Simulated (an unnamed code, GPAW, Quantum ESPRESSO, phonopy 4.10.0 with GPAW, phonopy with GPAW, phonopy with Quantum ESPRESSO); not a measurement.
# NiTe2 (P-3m1): what a setting does to phonons from forces, part 2 of 2

Wanted: convergence of finite-displacement phonons of NiTe2 (P-3m1).

Quantum ESPRESSO 7.5; DFT LDA, plane waves, GBRV ultrasoft pseudopotentials (first level; the others are named where they enter).

So far, highest optical zone-centre mode (no LO-TO term) (cm⁻¹): step 5 (from forces to phonons, Quantum ESPRESSO LDA (own cell)) 248; step 7 (from forces to phonons, cutoff 800 eV, LDA, phonopy 4.10.0 with GPAW) 239; step 10 (force constants by phonopy, cutoff 200 eV, LDA, phonopy 4.10.0 with GPAW) 243; step 13 (from forces to phonons, cutoff 300 eV, LDA, phonopy 4.10.0 with GPAW) 240; step 16 (force constants by phonopy, cutoff 400 eV, LDA, phonopy 4.10.0 with GPAW) 239.

### Step 18. Forces on displaced atoms, cutoff 550 eV

forces.py reads:

```python
import os
import numpy as np
from ase.io import read, write
from gpaw import GPAW, PW, FermiDirac
from glob import glob
from ase.parallel import parprint, world

def calculator(label):
    return GPAW(mode=PW(550), xc='LDA', kpts={'size': (15, 15, 1), 'gamma': True}, occupations=FermiDirac(0.1),
                convergence={'forces': 1e-4, 'density': 1e-7}, maxiter=200, txt=label + '.txt')

forces = []
for name in sorted(glob('POSCAR-*')):
    atoms = read(name, format='vasp')
    atoms.calc = calculator(name.replace('POSCAR', 'disp'))
    forces.append(atoms.get_forces())
    parprint(name, 'energy', round(atoms.get_potential_energy(), 6), 'eV  largest force', round(float(abs(forces[-1]).max()), 5), 'eV/A', flush=True)
if world.rank == 0:
    np.save('forces.npy', np.array(forces))
```

POSCAR reads:

```
Ni Te
 1.0000000000000000
     3.6526555764005249    0.0000000000000000    0.0000000000000000
    -1.8263277882002620    3.1632925204377460    0.0000000000000000
     0.0000000000000000    0.0000000000000000   20.0000000000000000
 Ni  Te 
   1   2
Direct
  0.0000000000000000  0.0000000000000000  0.5000000000000000
  0.3333333333333333  0.6666666666666666  0.5697603000000000
  0.6666666666666666  0.3333333333333333  0.4302397000000000
```

displace.py reads:

```python
import phonopy
from phonopy.interface.calculator import read_crystal_structure, write_supercells_with_displacements

cell, info = read_crystal_structure('POSCAR', interface_mode='vasp')
ph = phonopy.Phonopy(cell, supercell_matrix=[1, 1, 1], primitive_matrix='P')
ph.generate_displacements(distance=0.02, is_diagonal=False)
write_supercells_with_displacements('vasp', ph.supercell, ph.supercells_with_displacements)
ph.save('phonopy_disp.yaml')
print(len(ph.supercells_with_displacements), 'displaced supercells of', len(ph.supercell), 'atoms')
```

Run with:

```console
$ python displace.py
$ mpirun -n 4 gpaw python forces.py
```

The largest force components lie between 0.27 and 0.44 eV/Å.

### Step 19. Force constants by phonopy, cutoff 550 eV

phonons.py reads:

```python
import numpy as np
import phonopy

ph = phonopy.load('phonopy_disp.yaml', produce_fc=False, is_nac=False)
f = np.load('forces.npy')
ph.forces = f - f.mean(axis=1, keepdims=True)
ph.produce_force_constants()
ph.symmetrize_force_constants()
ph.run_qpoints([[0, 0, 0]])
print('THz', np.round(ph.qpoints.frequencies[0], 3))
ph.set_irreps([0, 0, 0], degeneracy_tolerance=0.05)
ph.show_irreps()
```

Run with:

```console
$ python phonons.py
```

The highest optical mode goes from 248 cm⁻¹ in the first run to 239 cm⁻¹ in the same cell.

### Step 20. The two compared: Quantum ESPRESSO LDA GBRV ultrasoft 45 (own cell) and GPAW LDA 550

Numbers from this step:

| Property | Result |
| --- | --- |
| root-mean-square difference | 8.65 cm⁻¹ |
| largest difference | 11.87 cm⁻¹ |

Mode numbers are those of the first run; the acoustic modes at Γ are left out. Frequencies side by side, by row:

```
q (reciprocal lattice)  mode  Quantum ESPRESSO LDA GBRV ultrasoft 45 (own cell) (cm⁻¹)  GPAW LDA 550 (cm⁻¹)
                 0 0 0     4                                                     108.8                103.3
                 0 0 0     5                                                     108.8                103.3
                 0 0 0     6                                                     139.8                135.6
                 0 0 0     7                                                     241.1                229.3
                 0 0 0     8                                                     241.1                229.3
                 0 0 0     9                                                     248.4                  239
```

The largest difference on the solved modes is 11.9 cm⁻¹, 4.8 % of the first level's highest frequency, between 241 and 229 cm⁻¹ as paired by rank.

### Step 21. The ladder

Results are set side by side.

Optical modes at the zone centre, no LO-TO term. Levels:

```
                                            level  volume (Å³/atom)  highest (cm⁻¹)  median (cm⁻¹)  lowest optical (cm⁻¹)  imaginary modes
Quantum ESPRESSO LDA GBRV ultrasoft 45 (own cell)             77.03           248.4          190.5                  108.8                0
                                     GPAW LDA 800             77.03             239          182.4                  103.3                0
                                     GPAW LDA 200             77.03           242.7          184.1                  104.4                0
                                     GPAW LDA 300             77.03           239.9          183.2                  103.9                0
                                     GPAW LDA 400             77.03             239          182.4                  103.3                0
                                     GPAW LDA 550             77.03             239          182.4                  103.3                0
```

The highest mode spans 239.0 to 248.4 cm⁻¹ over the rows.

### Step 22. What came out

* space group after relaxation: P-3m1
* highest and lowest optical mode, Quantum ESPRESSO LDA GBRV ultrasoft 45 (own cell): 248 and 109 cm⁻¹
* highest and lowest optical mode, GPAW LDA 800: 239 and 103 cm⁻¹
* highest and lowest optical mode, GPAW LDA 200: 243 and 104 cm⁻¹
* highest and lowest optical mode, GPAW LDA 300: 240 and 104 cm⁻¹
* highest and lowest optical mode, GPAW LDA 400: 239 and 103 cm⁻¹
* highest and lowest optical mode, GPAW LDA 550: 239 and 103 cm⁻¹
* highest optical zone-centre mode (no LO-TO term) (first level): 248.4 cm⁻¹

What this shows: Beside GPAW LDA 800, GPAW LDA 300, GPAW LDA 400 and GPAW LDA 550 hold all modes within the tolerance of 2 cm⁻¹, while GPAW LDA 200 moves one by 3.7 cm⁻¹. Against the plane-wave reference GPAW LDA 800 misses by 3.5 % of its highest frequency (root mean square), an offset that the series doesn't resolve (program, basis, potentials); GPAW LDA 200 comes nearer, at 2.6 %. With Quantum ESPRESSO LDA the optical modes of NiTe2 at the zone centre run from 109 to 248 cm⁻¹, so it is stable at Γ. No row of the table has an imaginary mode at the zone centre; other wavevectors were not solved. All members share one cell. These are harmonic frequencies at zero temperature: anharmonic shifts and linewidths and thermal expansion are left out. Spin-orbit coupling is left out, which can matter for the heavy elements here. The sheet is repeated along c with vacuum between and no cut of the Coulomb interaction. In a metal the frequencies hang on the k mesh and the smearing, most of all near Kohn anomalies. The runs are without spin polarisation, although the cell has an odd electron count or an open d or f shell, so a magnetic state was not tested. The unnamed code's run uses PAW files made for PBE under another functional. The sheet was typed on a prototype. The electrons are smeared by 0.1 eV in the forces, which acts like an electron temperature; in a metal or semimetal, modes can move by several per cent with it and with the k mesh.

[Host names and launcher messages were left out of these logs when they were recorded.]

[Logs are printed without paths, hosts, clocks, repeated set-up lines and the standing remarks that a program may print on its own settings, such as how far it seeks lower states.]

[Hosts, paths, dates, database ids (printed as entryN), source tags and the programs' standing remarks are cut or masked in the printed files.]
